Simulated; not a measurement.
# Stack of 2H-HfI2 under In2SSe, shifted by two thirds of the diagonal in a perpendicular field, part 2 of 2

What dipole does a perpendicular field induce in the stack of 2H-HfI2 under In2SSe, shifted by two thirds of the diagonal, and does the gap follow? A positive field points along +c.

Plane-wave DFT, PBE-D3(BJ), built-in PAW (the session's first sound run).

So far, gap along the path (eV): step 3 (single point, field 0, start network) 0.0306; step 4 (field 0.1 V/Å) 0.0636; step 6 (field 0.2 V/Å) 0.102; step 8 (field 0.35 V/Å) 0.175.

## 10. With spin-orbit coupling

This step: plane-wave DFT, PBE, fully relativistic PAW with spin-orbit coupling.

Heavy atoms split their bands by spin-orbit coupling, so this run uses fully relativistic files and two-component states.

Input file input.yaml:

```yaml
crystal:
  lattice:
    - [3.8375017456, 0.0, 0.0]
    - [-1.9187508728, 3.3233739988, 0.0]
    - [0.0, 0.0, 30.3882477963]
  atoms:
    - { symbol: I, position: [0.3333333333, 0.6666666667, 0.2961671255] }
    - { symbol: Hf, position: [0.0, 0.0, 0.3587735297] }
    - { symbol: I, position: [0.3333333333, 0.6666666667, 0.4210078599] }
    - { symbol: Se, position: [0.0, 0.0, 0.5258934381] }
    - { symbol: In, position: [0.6666666667, 0.3333333333, 0.5721073428] }
    - { symbol: In, position: [0.6666666667, 0.3333333333, 0.6639269255] }
    - { symbol: S, position: [0.0, 0.0, 0.7038328745] }
kpoints:
  mp_grid: { grid: [12, 12, 1] }
  band_path:
    path: [[0, 0, 0], [0.5, 0, 0], [0.33333333, 0.33333333, 0], [0, 0, 0]]
    npoints: 16
hamiltonian:
  xc: pbe
  pseudopotentials: { kind: paw_fr }
magnetization:
  noncollinear: true
  spin_orbit: true
scf:
  occupations: { method: fermi_dirac, width: 0.05 }
  convergence: { dr2_threshold: 1.0e-09 }
efield:
  axis: 3
  dipole_correction: true
  ramp_position: 0.97
  ramp_width: 0.06
  amplitude: 0
output:
  write_potential: true
  write_density: true
  volumetric_format: npy
```

On the command line:

```console
$ dft run input.yaml --threads 4 --pin off --max-ram 6144MiB --backend cpu --events-out ev --progress --plain --runs-dir out
```

It took 3.1 min on 4 threads of Intel Xeon Platinum 8488C (Sapphire Rapids), shared host; peak memory 4.6 GiB; 12 min of CPU time.

This step gave:

```
energy at zero smearing        : -48346.6416 eV
work function, upper face      : 4.164 eV
work function, lower face      : 3.222 eV
dipole along the normal        : -0.06638 e·Å
step between the vacuum levels : 0.9419 eV
```

Electronic bands along the path, in eV, zero at the Fermi level:

```
  point  band 105  band 106  band 107  band 108  band 109  band 110  band 111  band 112
      Γ     -1.98     -1.98     -0.45     -0.45      0.03      0.03      1.27      1.27
halfway     -2.34     -2.33     -0.76     -0.76      0.79      0.81      0.97      0.99
      M     -3.05     -3.05     -1.14     -1.14      0.10      0.10      0.44      0.44
halfway     -3.14     -3.11     -0.68     -0.53      0.37      0.40      0.81      0.87
      K     -3.28     -3.22     -0.13      0.10      0.24      0.29      1.00      1.07
halfway     -2.39     -2.37     -0.72     -0.60      0.88      0.97      1.05      1.12
      Γ     -1.98     -1.98     -0.45     -0.45      0.03      0.03      1.27      1.27
```

The work function of the upper face is 4.16 eV.

## 11. With spin-orbit coupling, field 0.2 V/Å

The same in a field along the normal.

input.yaml: that of step 10 with these lines changed.

```diff
@@ -15,5 +15,3 @@
   mp_grid: { grid: [12, 12, 1] }
-  band_path:
-    path: [[0, 0, 0], [0.5, 0, 0], [0.33333333, 0.33333333, 0], [0, 0, 0]]
-    npoints: 16
+  band_path: { path: [[0, 0, 0], [0.12, 0, 0]], npoints: 24 }
 hamiltonian:
@@ -30,5 +28,5 @@
   dipole_correction: true
-  ramp_position: 0.97
-  ramp_width: 0.06
-  amplitude: 0
+  ramp_position: 0.9589
+  ramp_width: 0.0711
+  amplitude: 0.2
 output:
```

It took 2.6 min on 4 threads; peak memory 4.6 GiB.

This step gave:

```yaml
energy_at_zero_smearing: -48346.6486 eV
dipole_along_the_normal: 0.1306 e·Å
```

The dipole is 0.131 e·Å.

## 12. Spin splitting near the zone centre

This step: plane-wave DFT, PBE, fully relativistic PAW with spin-orbit coupling; spin splitting near the zone centre.

Levels that meet at the zone centre are followed outwards; a split that grows in proportion to k gives the Rashba parameter as ΔE/2k.

This step gave:

```yaml
largest_split_over_2k_that_stays_linear_in_k: 0.2010 eV Å
```

Groups of levels that meet at the zone centre and whose split, tested at two k, grows in proportion to k or stays under 1 meV; groups that fail this test are left out. Spin splitting, by row:

```csv
level at the first point (eV from the Fermi level),states,split at k = 0.028 1/A (eV),split over 2k (eV Å)
-2.168,2,0.0083,0.1463
-0.4947,2,2.00e-4,0
0.0435,2,0.0114,0.201
1.225,2,0.0055,0.09697
1.336,2,7.00e-4,0
2.305,2,5.00e-4,0
```

## 13. Varying the input: hamiltonian.dispersion = "d3bjatm"

This step: plane-wave DFT, PBE-D3(BJ), built-in PAW, but for the change named below.

A run with a changed input: it repeats the earlier run at 0.1 V/Å with hamiltonian.dispersion from d3bj to d3bjatm.

input.yaml, the sections that differ from step 11:

```yaml
kpoints:
  mp_grid: { grid: [12, 12, 1] }
  band_path:
    path: [[0, 0, 0], [0.5, 0, 0], [0.33333333, 0.33333333, 0], [0, 0, 0]]
    npoints: 16
hamiltonian:
  xc: pbe
  dispersion: d3bjatm
scf:
  occupations: { method: fermi_dirac, width: 0.05 }
  convergence: { dr2_threshold: 1.0e-10 }
efield:
  axis: 3
  dipole_correction: true
  ramp_position: 0.9589
  ramp_width: 0.0711
  amplitude: 0.1
# crystal, output: as in step 11
# magnetization: removed
```

Run time: 23 s. Hardware: 4 threads; peak memory 1.3 GiB; 90 s of CPU time.

Numbers from this step:

```
energy at zero smearing            : -48319.9390 eV
dipole along the normal            : 0.03449 e·Å
gap along the path                 : 0.06365 eV
smallest direct gap along the path : 0.3080 eV
gap, the smaller of path and mesh  : 0.06365 eV
```

The electronic bands at the labelled points (eV, zero at the Fermi level of the run, which the smearing sets inside the gap):

| point | band 51 | band 52 | band 53 | band 54 | band 55 | band 56 | band 57 | band 58 |
| --- | --- | --- | --- | --- | --- | --- | --- | --- |
| Γ | -2.34 | -2.11 | -2.11 | -0.46 | 0.04 | 1.30 | 1.30 | 1.33 |
| halfway | -3.38 | -2.72 | -2.33 | -0.77 | 0.82 | 1.00 | 1.28 | 1.58 |
| M | -3.58 | -3.19 | -3.11 | -1.15 | 0.12 | 0.46 | 1.54 | 2.03 |
| halfway | -3.91 | -3.60 | -3.11 | -0.61 | 0.41 | 0.86 | 1.88 | 2.03 |
| K | -3.94 | -3.57 | -3.22 | -0.02 | 0.28 | 1.06 | 1.29 | 1.77 |
| halfway | -3.57 | -3.28 | -2.36 | -0.67 | 0.93 | 1.10 | 1.37 | 1.71 |
| Γ | -2.34 | -2.11 | -2.11 | -0.46 | 0.04 | 1.30 | 1.30 | 1.33 |

```
                               quantity  this run  earlier run  difference
          dipole along the normal (e·Å)   0.03449      0.03449           0
                gap along the path (eV)   0.06365      0.06365           0
smallest direct gap along the path (eV)    0.3080       0.3080           0
```

Nothing in the table moves by 0.01 in its unit (for the dipole 0.5 % and 5e-5 e·Å).

## 14. Varying the input: scf.mixing.preconditioner = "kerker"

This step: plane-wave DFT, PBE-D3(BJ), built-in PAW.

Another changed input: it repeats the earlier run at 0.1 V/Å with scf.mixing.preconditioner to kerker.

input.yaml: that of step 13 with these lines changed.

```diff
@@ -20,3 +20,3 @@
   xc: pbe
-  dispersion: d3bjatm
+  dispersion: d3bj
 scf:
@@ -24,2 +24,3 @@
   convergence: { dr2_threshold: 1.0e-10 }
+  mixing: { preconditioner: kerker }
 efield:
```

It took 74 s on 4 threads; peak memory 1.6 GiB.

This step gave:

| Property | Result |
| --- | --- |
| energy at zero smearing | -48320.0151 eV |
| gap along the path | 0.06364 eV |
| gap, the smaller of path and mesh | 0.06364 eV |

The electronic bands at the labelled points (eV, zero at the Fermi level of the run, which the smearing sets inside the gap):

(Unchanged from step 13.)

| quantity | this run | earlier run | difference |
| --- | --- | --- | --- |
| dipole along the normal (e·Å) | 0.03449 | 0.03449 | -6.5e-6 |
| gap along the path (eV) | 0.06364 | 0.06365 | -1.0e-6 |
| smallest direct gap along the path (eV) | 0.3080 | 0.3080 | -2.0e-6 |

Nothing in the table moves by 0.01 in its unit (for the dipole 0.5 % and 5e-5 e·Å). The run took 71 SCF cycles against 15.

On this path the gap is indirect, 0.06 eV, with the valence top at K and the conduction bottom at Γ. The least direct gap is 0.31 eV.

## 15. Outcome

- gap without field: 0.0306 eV
- ionisation energy, upper face: 4.17 eV
- electron affinity, upper face: 4.14 eV
- step between the vacuum levels: 0.914 eV
- equivalent conductor thickness, atoms held: 14.0 Å
- largest split over 2k that stays linear in k at 0.2 V/Å: 0.201 eV Å

In words: The induced dipole equals that of a perfect conductor 14.05 Å thick, while the outer atoms lie 12.39 Å apart; an out-of-plane ε follows only once a thickness t is chosen, by 1 − 1/ε = 14.05 Å / t. The two faces differ: the vacuum level above lies 0.91 eV higher than the one below. The gap goes from 0.03 eV to 0.17 eV at 0.35 V/Å. Semilocal functionals give gaps that are too small, and excitons are not included. The field series itself is without spin-orbit coupling.

[Logs are printed without paths, hosts, clocks, repeated set-up lines and the standing remarks that a program may print on its own settings, such as how far it seeks lower states.]

[Hosts, paths, dates, database ids (printed as entryN), source tags and the programs' standing remarks are cut or masked in the printed files.]

[Maps of the electrostatic potential energy from the program leave out the sawtooth potential of an applied field or a dipole correction, so their vacuum need not be flat; planar profiles and work functions include it.]
